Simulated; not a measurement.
**Straining LiMgBN2 (I-4m2): density functionals against G0W0**

Does the cheap functional get the change of gap under strain right for LiMgBN2 (I-4m2)?

Calculated with an electronic-structure code; a semilocal functional, HSE06 and G0W0, plane waves, PAW.

Most raw output is cut from this account.

## Step 1: Set-up

It takes space group I-4m2 (No. 119, tetragonal). The conventional cell has a = 3.819 Å, b = 3.819 Å, c = 8.887 Å, α = 90.00°, β = 90.00°, γ = 90.00°. Li has 4 N at 2.10 Å nearest. Nearest to Mg lie 4 N at 2.10 Å. Nearest to B lie 2 N at 1.34 Å. Nearest to N lie 1 B at 1.34 Å and 2 Li at 2.10 Å and 2 Mg at 2.10 Å. Farther neighbours and most contacts between anions are not listed.

Structure file:

```
Li Mg B N
1.0
    -1.90966    1.90966    4.44352
     1.90966   -1.90966    4.44352
     1.90966    1.90966   -4.44352
Li Mg B N
1 1 1 2
Direct
  0.25000 0.75000 0.50000
  0.75000 0.25000 0.50000
  0.50000 0.50000 0.00000
  0.65126 0.65126 0.00000
  0.34874 0.34874 0.00000
```

The start is the Materials Project's (PBE, PBE+U or r2SCAN) relaxed structure.

## Step 2: Unstrained: relaxing the ions

A relaxation at this level of theory: leftover forces would pass straight into the levels.

This step: DFT, PBE, plane waves, PAW; PAW set soft_1.

Input file input.yaml:

```yaml
crystal:
  lattice:
    - [-1.909656, 1.909656, 4.443522]
    - [1.909656, -1.909656, 4.443522]
    - [1.909656, 1.909656, -4.443522]
  atoms:
    - { symbol: Li, position: [0.25, 0.75, 0.5] }
    - { symbol: Mg, position: [0.75, 0.25, 0.5] }
    - { symbol: B, position: [0.5, 0.5, 0.0] }
    - { symbol: "N", position: [0.6512635, 0.6512635, 0.0] }
    - { symbol: "N", position: [0.3487365, 0.3487365, 0.0] }
kpoints:
  mp_grid: { grid: [8, 8, 8] }
hamiltonian:
  xc: pbe
  pseudopotentials: { kind: paw, paw: { folder: soft_1 } }
scf:
  occupations: { method: fermi_dirac, width: 0.02 }
relax:
  f_tol: 0.01
output:
  write_density: true
  write_potential: true
  elf: true
  volumetric_format: npy
```

The run is started by

```bash
$ dft run input.yaml --threads 2 --pin off --max-ram 92160MiB --backend cuda --events-out ev --progress --plain --runs-dir out --devices 1 --max-vram 13GiB
```

Wall time 11 s (1 × NVIDIA H100 80GB HBM3 (shared by 6 runs) with 2 threads of AMD EPYC 7R13 (Zen 3), shared host); peak memory 0.94 GiB.

No atom moved by 0.005 Å in the relaxation.

## Step 3: Unstrained: PBE

Input file input.yaml:

```yaml
crystal:
  lattice:
    - [-1.909656, 1.909656, 4.443522]
    - [1.909656, -1.909656, 4.443522]
    - [1.909656, 1.909656, -4.443522]
  atoms:
    - { symbol: Li, position: [0.25, 0.75, 0.5] }
    - { symbol: Mg, position: [0.75, 0.25, 0.5] }
    - { symbol: B, position: [0.5, 0.5, 0.0] }
    - { symbol: "N", position: [0.6513550692, 0.6513550692, 0.0] }
    - { symbol: "N", position: [0.3486449308, 0.3486449308, 0.0] }
kpoints:
  mp_grid: { grid: [8, 8, 8] }
  band_path:
    path:
      - [0.0, 0.0, 0.0]
      - [0.0, 0.0, 0.5]
      - [0.25, 0.25, 0.25]
      - [0.0, 0.5, 0.0]
      - [0.5, 0.5, -0.5]
      - [0.2961738, 0.7038262, -0.2961738]
      - [-0.2961738, 0.2961738, 0.2961738]
      - [-0.0923476, 0.0923476, 0.5]
    npoints: 1
hamiltonian:
  xc: pbe
  pseudopotentials: { kind: paw, paw: { folder: soft_1 } }
scf:
  occupations: { method: fermi_dirac, width: 0.02 }
  n_extra_bands: 5
output:
  eigenvalues: true
  forces: true
  stress: true
  write_density: true
  write_potential: true
  elf: true
  volumetric_format: npy
```

Wall time 6.5 s (1 × NVIDIA H100 80GB HBM3 (shared by 6 runs) with 2 threads); peak memory 0.91 GiB; 7.1 s of CPU time.

This step gave:

* pressure: -0.3782 GPa
* gap: 2.602 eV
* valence top at: M
* conduction bottom at: Γ
* least direct gap: 3.547 eV

The gap is indirect, with the least direct gap 0.94 eV higher.

## Step 4: Unstrained: G0W0

G0W0 replaces the xc potential by the self-energy, built once from these orbitals. Only a window of levels is corrected, while the sums run over the empty bands that the input names. This step takes PAW set soft_1 files.

This step: G0W0 on PBE, plane waves, PAW; PAW set soft_1.

input.yaml, the sections that differ from step 3:

```yaml
kpoints:
  mp_grid: { grid: [6, 6, 6] }
scf:
  occupations: { method: fixed }
gw:
  n_empty_bands: 243
  ecut_chi: 140
  qp_bands: [v2, c2]
  qp_kpoints: band_edges
  screening: { model: contour_deformation }
# crystal, hamiltonian: as in step 3
# output: removed
```

Elapsed: 52 s, on 1 × NVIDIA H100 80GB HBM3 (shared by 6 runs) with 2 threads; peak memory 1.6 GiB; 80 s of CPU time.

Numbers from this step:

```yaml
bands_summed: 256
rpa_eps_infinity_on_this_mesh_eigenvalues: 2.624, 2.624, 3.522
plane_waves_in_the_screening_matrix: 237
q_points_in_the_mesh: 216
g0w0_gap_on_the_mesh: 4.266 eV
k_of_the_valence_top: -0.5, -0.5, -0.5
k_of_the_conduction_bottom: 0, 0, 0
starting_gap_on_the_mesh: 2.602 eV
z_at_the_valence_top: 0.7748
z_at_the_conduction_bottom: 0.8378
least_direct_g0w0_gap_on_the_computed_points: 5.203 eV
```

The gap on the mesh goes from 2.60 eV to 4.27 eV, a correction of +1.66 eV. Between the two edge states, bare exchange in place of the xc potential would open the gap by 7.39 eV, and correlation takes back 5.73 eV.

## Step 5: Unstrained: HSE06

HSE06 mixes in a quarter of exact exchange at short range. Exchange couples all pairs of k points, which makes a full band path dear, so levels are read on the mesh and at chosen points.

This step: DFT, HSE06, plane waves, PAW; PAW set soft_1.

Edit input.yaml of step 4 so:

```diff
@@ -13,4 +13,15 @@
   mp_grid: { grid: [6, 6, 6] }
+  band_path:
+    path:
+      - [0.0, 0.0, 0.0]
+      - [0.0, 0.0, 0.5]
+      - [0.25, 0.25, 0.25]
+      - [0.0, 0.5, 0.0]
+      - [0.5, 0.5, -0.5]
+      - [0.2961738, 0.7038262, -0.2961738]
+      - [-0.2961738, 0.2961738, 0.2961738]
+      - [-0.0923476, 0.0923476, 0.5]
+    npoints: 1
 hamiltonian:
-  xc: pbe
+  xc: hse06
   pseudopotentials: { kind: paw, paw: { folder: soft_1 } }
@@ -18,7 +29,4 @@
   occupations: { method: fixed }
-gw:
-  n_empty_bands: 243
-  ecut_chi: 140
-  qp_bands: [v2, c2]
-  qp_kpoints: band_edges
-  screening: { model: contour_deformation }
+  n_extra_bands: 5
+output:
+  eigenvalues: true
```

The job ended after 36 s (1 × NVIDIA H100 80GB HBM3 (shared by 6 runs) with 2 threads; peak memory 1.8 GiB).

This step gave:

```yaml
gap: 3.716 eV
valence_top_at: M
conduction_bottom_at: Γ
least_direct_gap: 4.638 eV
exact_exchange_fraction: 0.25
```

The gap stands +1.11 eV against PBE.

## Step 6: Hydrostatic +2.0 %: relaxing the ions

This step: DFT, PBE, plane waves, PAW; PAW set soft_1.

The cell differs from the one that the last finished run ended in (a 5.200 → 5.304 Å, b 5.200 → 5.304 Å, c 5.200 → 5.304 Å).

Input file input.yaml:

```yaml
crystal:
  lattice:
    - [-1.94784912, 1.94784912, 4.53239244]
    - [1.94784912, -1.94784912, 4.53239244]
    - [1.94784912, 1.94784912, -4.53239244]
  atoms:
    - { symbol: Li, position: [0.25, 0.75, 0.5] }
    - { symbol: Mg, position: [0.75, 0.25, 0.5] }
    - { symbol: B, position: [0.5, 0.5, 0.0] }
    - { symbol: "N", position: [0.6513550692, 0.6513550692, 0.0] }
    - { symbol: "N", position: [0.3486449308, 0.3486449308, 0.0] }
kpoints:
  mp_grid: { grid: [8, 8, 8] }
hamiltonian:
  xc: pbe
  pseudopotentials: { kind: paw, paw: { folder: soft_1 } }
scf:
  occupations: { method: fermi_dirac, width: 0.02 }
relax:
  f_tol: 0.01
```

Elapsed: 9.1 s, on 1 × NVIDIA H100 80GB HBM3 (shared by 6 runs) with 2 threads; peak memory 0.95 GiB.

The steps of the relaxation:

| step | energy less that of the first step (eV) | largest force component (eV/Å) |
| --- | --- | --- |
| 1 | 0.0000 | 0.9365 |
| 2 | -0.0153 | 0.3010 |
| 3 | -0.0170 | 0.0102 |
| 4 | -0.0170 | 0.0100 |
| 5 | -0.0170 | 0.0010 |

Forces are held to the 8 operations that the run works with; a distortion that breaks them can't arise in this run.

The atoms that moved most (Å):

| atom | dx | dy | dz | length |
| --- | --- | --- | --- | --- |
| N4 | 0.000 | 0.000 | -0.018 | 0.018 |
| N5 | 0.000 | 0.000 | 0.018 | 0.018 |

Final coordinates:

```cif
data_structure
_symmetry_space_group_name_H-M 'P 1'
_symmetry_Int_Tables_number 1
_cell_length_a 5.3038
_cell_length_b 5.3038
_cell_length_c 5.3038
_cell_angle_alpha 136.908
_cell_angle_beta 136.908
_cell_angle_gamma 62.580
_cell_volume 68.79
loop_
_atom_site_label
_atom_site_type_symbol
_atom_site_fract_x
_atom_site_fract_y
_atom_site_fract_z
_atom_site_occupancy
Li1 Li 0.25000 0.75000 0.50000 1
Mg2 Mg 0.75000 0.25000 0.50000 1
B3 B 0.50000 0.50000 0.00000 1
N4 N 0.64939 0.64939 0.00000 1
N5 N 0.35061 0.35061 0.00000 1
```

## Step 7: Hydrostatic +2.0 %: PBE

Input file input.yaml:

```yaml
crystal:
  lattice:
    - [-1.94784912, 1.94784912, 4.53239244]
    - [1.94784912, -1.94784912, 4.53239244]
    - [1.94784912, 1.94784912, -4.53239244]
  atoms:
    - { symbol: Li, position: [0.25, 0.75, 0.5] }
    - { symbol: Mg, position: [0.75, 0.25, 0.5] }
    - { symbol: B, position: [0.5, 0.5, 0.0] }
    - { symbol: "N", position: [0.6493884249, 0.6493884249, 0.0] }
    - { symbol: "N", position: [0.3506115751, 0.3506115751, 0.0] }
kpoints:
  mp_grid: { grid: [8, 8, 8] }
  band_path:
    path:
      - [0.0, 0.0, 0.0]
      - [0.0, 0.0, 0.5]
      - [0.25, 0.25, 0.25]
      - [0.0, 0.5, 0.0]
      - [0.5, 0.5, -0.5]
      - [0.2961738, 0.7038262, -0.2961738]
      - [-0.2961738, 0.2961738, 0.2961738]
      - [-0.0923476, 0.0923476, 0.5]
    npoints: 1
hamiltonian:
  xc: pbe
  pseudopotentials: { kind: paw, paw: { folder: soft_1 } }
scf:
  occupations: { method: fermi_dirac, width: 0.02 }
  n_extra_bands: 5
output:
  eigenvalues: true
  forces: true
  stress: true
```

It took 7.8 s on 1 × NVIDIA H100 80GB HBM3 (shared by 6 runs) with 2 threads; peak memory 0.9 GiB.

Numbers from this step:

* pressure: -4.610 GPa
* gap: 2.468 eV
* valence top at: M
* conduction bottom at: Γ
* least direct gap: 3.428 eV

The gap is indirect, with the least direct gap 0.96 eV higher. The pressure of -5 GPa says that this functional would shrink the cell; it is kept.

## Step 8: Hydrostatic +2.0 %: G0W0

This step: G0W0 on PBE, plane waves, PAW; PAW set soft_1.

input.yaml, the sections that differ from step 7:

```yaml
kpoints:
  mp_grid: { grid: [6, 6, 6] }
scf:
  occupations: { method: fixed }
gw:
  n_empty_bands: 243
  ecut_chi: 140
  qp_bands: [v2, c2]
  qp_kpoints: band_edges
  screening: { model: contour_deformation }
# crystal, hamiltonian: as in step 7
# output: removed
```

The job ended after 57 s (1 × NVIDIA H100 80GB HBM3 (shared by 6 runs) with 2 threads; peak memory 1.7 GiB).

This step gave:

```yaml
bands_summed: 256
rpa_eps_infinity_on_this_mesh_eigenvalues: 2.616, 2.616, 3.503
plane_waves_in_the_screening_matrix: 269
g0w0_gap_on_the_mesh: 4.103 eV
k_of_the_valence_top: -0.5, -0.5, -0.5
k_of_the_conduction_bottom: 0, 0, 0
starting_gap_on_the_mesh: 2.468 eV
least_direct_g0w0_gap_on_the_computed_points: 5.031 eV
```

The gap on the mesh goes from 2.47 eV to 4.10 eV, a correction of +1.63 eV. Between the two edge states, bare exchange in place of the xc potential would open the gap by 7.30 eV, and correlation takes back 5.66 eV.

## Step 9: Hydrostatic +2.0 %: HSE06

This step: DFT, HSE06, plane waves, PAW; PAW set soft_1.

Edit input.yaml of step 8 so:

```diff
@@ -13,4 +13,15 @@
   mp_grid: { grid: [6, 6, 6] }
+  band_path:
+    path:
+      - [0.0, 0.0, 0.0]
+      - [0.0, 0.0, 0.5]
+      - [0.25, 0.25, 0.25]
+      - [0.0, 0.5, 0.0]
+      - [0.5, 0.5, -0.5]
+      - [0.2961738, 0.7038262, -0.2961738]
+      - [-0.2961738, 0.2961738, 0.2961738]
+      - [-0.0923476, 0.0923476, 0.5]
+    npoints: 1
 hamiltonian:
-  xc: pbe
+  xc: hse06
   pseudopotentials: { kind: paw, paw: { folder: soft_1 } }
@@ -18,7 +29,4 @@
   occupations: { method: fixed }
-gw:
-  n_empty_bands: 243
-  ecut_chi: 140
-  qp_bands: [v2, c2]
-  qp_kpoints: band_edges
-  screening: { model: contour_deformation }
+  n_extra_bands: 5
+output:
+  eigenvalues: true
```

It took 48 s on 1 × NVIDIA H100 80GB HBM3 (shared by 6 runs) with 2 threads; peak memory 1.8 GiB.

Numbers from this step:

| Quantity | Value |
| --- | --- |
| gap | 3.565 eV |
| valence top at | M |
| conduction bottom at | Γ |
| least direct gap | 4.499 eV |

The gap stands +1.10 eV against PBE.

## Step 10: Hydrostatic +1.5 %: relaxing the ions

This step: DFT, PBE, plane waves, PAW; PAW set soft_1.

The cell differs from the one that the last finished run ended in (a 5.304 → 5.278 Å, b 5.304 → 5.278 Å, c 5.304 → 5.278 Å).

Input file input.yaml:

```yaml
crystal:
  lattice:
    - [-1.93830084, 1.93830084, 4.51017483]
    - [1.93830084, -1.93830084, 4.51017483]
    - [1.93830084, 1.93830084, -4.51017483]
  atoms:
    - { symbol: Li, position: [0.25, 0.75, 0.5] }
    - { symbol: Mg, position: [0.75, 0.25, 0.5] }
    - { symbol: B, position: [0.5, 0.5, 0.0] }
    - { symbol: "N", position: [0.6513550692, 0.6513550692, 0.0] }
    - { symbol: "N", position: [0.3486449308, 0.3486449308, 0.0] }
kpoints:
  mp_grid: { grid: [8, 8, 8] }
hamiltonian:
  xc: pbe
  pseudopotentials: { kind: paw, paw: { folder: soft_1 } }
scf:
  occupations: { method: fermi_dirac, width: 0.02 }
relax:
  f_tol: 0.01
```

Wall time 8.9 s (1 × NVIDIA H100 80GB HBM3 (shared by 6 runs) with 2 threads); peak memory 0.93 GiB.

Relaxation path:

| step | energy less that of the first step (eV) | largest force component (eV/Å) |
| --- | --- | --- |
| 1 | 0.0000 | 0.7154 |
| 2 | -0.0087 | 0.2268 |
| 3 | -0.0096 | 0.0057 |
| 4 | -0.0096 | 0.0056 |

The run keeps the 8 symmetry operations that it works with, so distortions that break them were not tested.

The atoms that moved most (Å):

| atom | dx | dy | dz | length |
| --- | --- | --- | --- | --- |
| N4 | 0.000 | 0.000 | -0.013 | 0.013 |
| N5 | 0.000 | 0.000 | 0.013 | 0.013 |

## Step 11: Hydrostatic +1.5 %: PBE

Input file input.yaml:

```yaml
crystal:
  lattice:
    - [-1.93830084, 1.93830084, 4.51017483]
    - [1.93830084, -1.93830084, 4.51017483]
    - [1.93830084, 1.93830084, -4.51017483]
  atoms:
    - { symbol: Li, position: [0.25, 0.75, 0.5] }
    - { symbol: Mg, position: [0.75, 0.25, 0.5] }
    - { symbol: B, position: [0.5, 0.5, 0.0] }
    - { symbol: "N", position: [0.6498707701, 0.6498707701, 0.0] }
    - { symbol: "N", position: [0.3501292299, 0.3501292299, 0.0] }
kpoints:
  mp_grid: { grid: [8, 8, 8] }
  band_path:
    path:
      - [0.0, 0.0, 0.0]
      - [0.0, 0.0, 0.5]
      - [0.25, 0.25, 0.25]
      - [0.0, 0.5, 0.0]
      - [0.5, 0.5, -0.5]
      - [0.2961738, 0.7038262, -0.2961738]
      - [-0.2961738, 0.2961738, 0.2961738]
      - [-0.0923476, 0.0923476, 0.5]
    npoints: 1
hamiltonian:
  xc: pbe
  pseudopotentials: { kind: paw, paw: { folder: soft_1 } }
scf:
  occupations: { method: fermi_dirac, width: 0.02 }
  n_extra_bands: 5
output:
  eigenvalues: true
  forces: true
  stress: true
```

Elapsed: 13 s, on 1 × NVIDIA H100 80GB HBM3 (shared by 6 runs) with 2 threads; peak memory 0.9 GiB; 11 s of CPU time.

This step gave:

```yaml
pressure: -3.649 GPa
gap: 2.502 eV
valence_top_at: M
conduction_bottom_at: Γ
least_direct_gap: 3.456 eV
```

The gap is indirect, with the least direct gap 0.95 eV higher.

## Step 12: Hydrostatic +1.5 %: G0W0

This step: G0W0 on PBE, plane waves, PAW; PAW set soft_1.

input.yaml, the sections that differ from step 11:

```yaml
kpoints:
  mp_grid: { grid: [6, 6, 6] }
scf:
  occupations: { method: fixed }
gw:
  n_empty_bands: 243
  ecut_chi: 140
  qp_bands: [v2, c2]
  qp_kpoints: band_edges
  screening: { model: contour_deformation }
# crystal, hamiltonian: as in step 11
# output: removed
```

Elapsed: 53 s, on 1 × NVIDIA H100 80GB HBM3 (shared by 6 runs) with 2 threads; peak memory 1.6 GiB; 79 s of CPU time.

This step gave:

```
bands summed                                 : 256
RPA ε∞ on this mesh (eigenvalues)            : 2.617, 2.617, 3.508
plane waves in the screening matrix          : 253
G0W0 gap on the mesh                         : 4.145 eV
k of the valence top                         : -0.5, -0.5, -0.5
k of the conduction bottom                   : 0, 0, 0
starting gap on the mesh                     : 2.502 eV
least direct G0W0 gap on the computed points : 5.073 eV
```

The gap on the mesh goes from 2.50 eV to 4.14 eV, a correction of +1.64 eV. Between the two edge states, bare exchange in place of the xc potential would open the gap by 7.32 eV, and correlation takes back 5.68 eV.

## Step 13: Hydrostatic +1.5 %: HSE06

This step: DFT, HSE06, plane waves, PAW; PAW set soft_1.

Edit input.yaml of step 12 so:

```diff
@@ -13,4 +13,15 @@
   mp_grid: { grid: [6, 6, 6] }
+  band_path:
+    path:
+      - [0.0, 0.0, 0.0]
+      - [0.0, 0.0, 0.5]
+      - [0.25, 0.25, 0.25]
+      - [0.0, 0.5, 0.0]
+      - [0.5, 0.5, -0.5]
+      - [0.2961738, 0.7038262, -0.2961738]
+      - [-0.2961738, 0.2961738, 0.2961738]
+      - [-0.0923476, 0.0923476, 0.5]
+    npoints: 1
 hamiltonian:
-  xc: pbe
+  xc: hse06
   pseudopotentials: { kind: paw, paw: { folder: soft_1 } }
@@ -18,7 +29,4 @@
   occupations: { method: fixed }
-gw:
-  n_empty_bands: 243
-  ecut_chi: 140
-  qp_bands: [v2, c2]
-  qp_kpoints: band_edges
-  screening: { model: contour_deformation }
+  n_extra_bands: 5
+output:
+  eigenvalues: true
```

The job ended after 44 s (1 × NVIDIA H100 80GB HBM3 (shared by 6 runs) with 2 threads; peak memory 1.8 GiB).

This step gave:

```yaml
gap: 3.604 eV
valence_top_at: M
conduction_bottom_at: Γ
least_direct_gap: 4.532 eV
```

The gap stands +1.10 eV against PBE.

## Step 14: Uniaxial along z +3.0 %: relaxing the ions

This step: DFT, PBE, plane waves, PAW; PAW set soft_1.

The cell differs from the one that the last finished run ended in (a 5.278 → 5.314 Å, b 5.278 → 5.314 Å, c 5.278 → 5.314 Å, α 136.9 → 137.9°, β 136.9 → 137.9°, γ 62.6 → 61.1°).

Input file input.yaml:

```yaml
crystal:
  lattice:
    - [-1.909656, 1.909656, 4.57682766]
    - [1.909656, -1.909656, 4.57682766]
    - [1.909656, 1.909656, -4.57682766]
  atoms:
    - { symbol: Li, position: [0.25, 0.75, 0.5] }
    - { symbol: Mg, position: [0.75, 0.25, 0.5] }
    - { symbol: B, position: [0.5, 0.5, 0.0] }
    - { symbol: "N", position: [0.6513550692, 0.6513550692, 0.0] }
    - { symbol: "N", position: [0.3486449308, 0.3486449308, 0.0] }
kpoints:
  mp_grid: { grid: [8, 8, 8] }
hamiltonian:
  xc: pbe
  pseudopotentials: { kind: paw, paw: { folder: soft_1 } }
scf:
  occupations: { method: fermi_dirac, width: 0.02 }
relax:
  f_tol: 0.01
```

Run time: 8.4 s. Hardware: 1 × NVIDIA H100 80GB HBM3 (shared by 6 runs) with 2 threads; peak memory 0.93 GiB; 9.6 s of CPU time.

Step by step:

| step | energy less that of the first step (eV) | largest force component (eV/Å) |
| --- | --- | --- |
| 1 | 0.0000 | 1.7190 |
| 2 | -0.0529 | 0.5747 |
| 3 | -0.0590 | 0.0380 |
| 4 | -0.0590 | 0.0010 |

The run keeps the 8 symmetry operations that it works with, so distortions that break them were not tested.

The atoms that moved most (Å):

| atom | dx | dy | dz | length |
| --- | --- | --- | --- | --- |
| N4 | 0.000 | 0.000 | -0.033 | 0.033 |
| N5 | 0.000 | 0.000 | 0.033 | 0.033 |

The relaxed structure:

```xyz
5
Lattice="-1.9097 1.9097 4.5768 1.9097 -1.9097 4.5768 1.9097 1.9097 -4.5768" Properties=species:S:1:pos:R:3 pbc="T T T"
Li    1.9097    0.0000    2.2884
Mg    0.0000    1.9097    2.2884
B     0.0000    0.0000    4.5768
N     0.0000    0.0000    5.9290
N     0.0000    0.0000    3.2247
```

[end of part 1 of 2]

[Paths, hosts, dates, memory and timing lines, banners, echoed tables and standing remarks are left out of the program output.]

[Logs are printed without paths, hosts, clocks, repeated set-up lines and the standing remarks that a program may print on its own settings, such as how far it seeks lower states.]

[Runs of the session that timed out or met a known fault of the program may be left out.]

[Cells called generated may have been cut or substituted from an entry of the Crystallography Open Database or the Materials Project.]

[Hosts, paths, dates, database ids (printed as entryN), source tags and the programs' standing remarks are cut or masked in the printed files.]
